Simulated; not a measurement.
# Hf (model cell, started as body-centred cubic), mode at q = (0, 0.25, 0.25) of 51.8i cm⁻¹, pattern of space group no. 11: energy from the parent against largest atomic shift, fitted and tested on a withheld row

System: Hf (model cell, started as body-centred cubic), mode at q = (0, 0.25, 0.25) of 51.8i cm⁻¹, pattern of space group no. 11, 4 Hf in the cell. Cell as run: a = 2.981, b = 4.868, c = 5.708 Å, angles 90.0, 100.0, 90.0°, 4 atoms. From the study “What Hf (model cell, started as body-centred cubic) distorts into”.

Method: DFT LDA, scalar-relativistic, plane waves, PAW; PAW set soft_1. Settings shared by all rows: cutoff 420 eV, Methfessel-Paxton occupations, smearing width 0.2 eV. Each path keeps the symmetry of its pattern, so a lower phase may lie along a pattern not tried. Spin-orbit coupling is left out, which can matter for the heavy elements here. The starting cell was built on a prototype and not taken from a measurement, so the phase need not exist.

The table, with one value held back:

| largest atomic shift (Å) | energy from the parent (meV/atom) |
| --- | --- |
| 0 | 0.0 |
| 0.04 | -1.3 |
| 0.08 | -4.8 |
| 0.14 | -13.0 |
| 0.22 | -20.9 |
| 0.32 | ? |
| 0.45 | 98.5 |

Q: Fit the rows given and predict the energy from the parent at largest atomic shift = 0.32 Å.

**Law.** Measured from the parent, where it is zero, the energy is expanded in even powers of the amplitude, as for a mode whose two signs are alike. In symbols, E = c2 u² + c4 u⁴ + c6 u⁶, with energy from the parent in meV/atom.

**Fit.** Least squares on 5 rows gives c2 = -825.111, c4 = 8638.28 and c6 = -10674.5.

| largest atomic shift (Å) | computed | fit | computed − fit |
| --- | --- | --- | --- |
| 0.04 | -1.3 | -1.30 | 0.00 |
| 0.08 | -4.8 | -4.93 | 0.13 |
| 0.14 | -13.0 | -12.93 | -0.07 |
| 0.22 | -20.9 | -20.91 | 0.01 |
| 0.45 | 98.5 | 98.50 | 0.00 |

The quadratic term is negative, so the parent is unstable along this mode; the fit's minimum lies at u = 0.23 Å, 21.1 meV/atom down.

**Prediction.** At largest atomic shift = 0.32 Å the law predicts -5.37 meV/atom. The computed value is 1.7 meV/atom, 7.07 above the prediction. The row lies between fitted rows, so this is an interpolation. The miss is 110 times the rms residual of the fit, 0.07.

So the prediction fails: the law follows the fitted rows but not this one.

Measured cost of this study's runs, whether or not they are used above (LDA, Hf, cutoff 420 eV), all on 4 threads of Intel Xeon Platinum 8259CL at 2.50GHz (Skylake/Cascade Lake), shared host:

| run | atoms | k-mesh | q-mesh | runs | wall time |
| --- | --- | --- | --- | --- | --- |
| SCF | 1 | 8×8×8 | – | 1 | 4.4 s |
| cell relaxation | 1 | 16×16×16 | – | 2 | 4 to 6.4 s each |
| DFPT phonons | 1 | 16×16×16 | 4×4×4 | 1 | 2.8 min |
| SCF | 2 | 14×14×10 | – | 8 | 6.2 to 9 s each |
| cell relaxation | 2 | 14×14×10 | – | 1 | 56 s |
| cell relaxation | 2 | 15×15×8 | – | 1 | 8.3 s |
| DFPT phonons | 2 | 15×15×8 | – | 1 | 31 s |
| SCF | 4 | 14×10×8 | – | 7 | 31 to 40 s each |

[Hosts, paths, dates, database ids (printed as entryN), source tags and the programs' standing remarks are cut or masked in the printed files.]
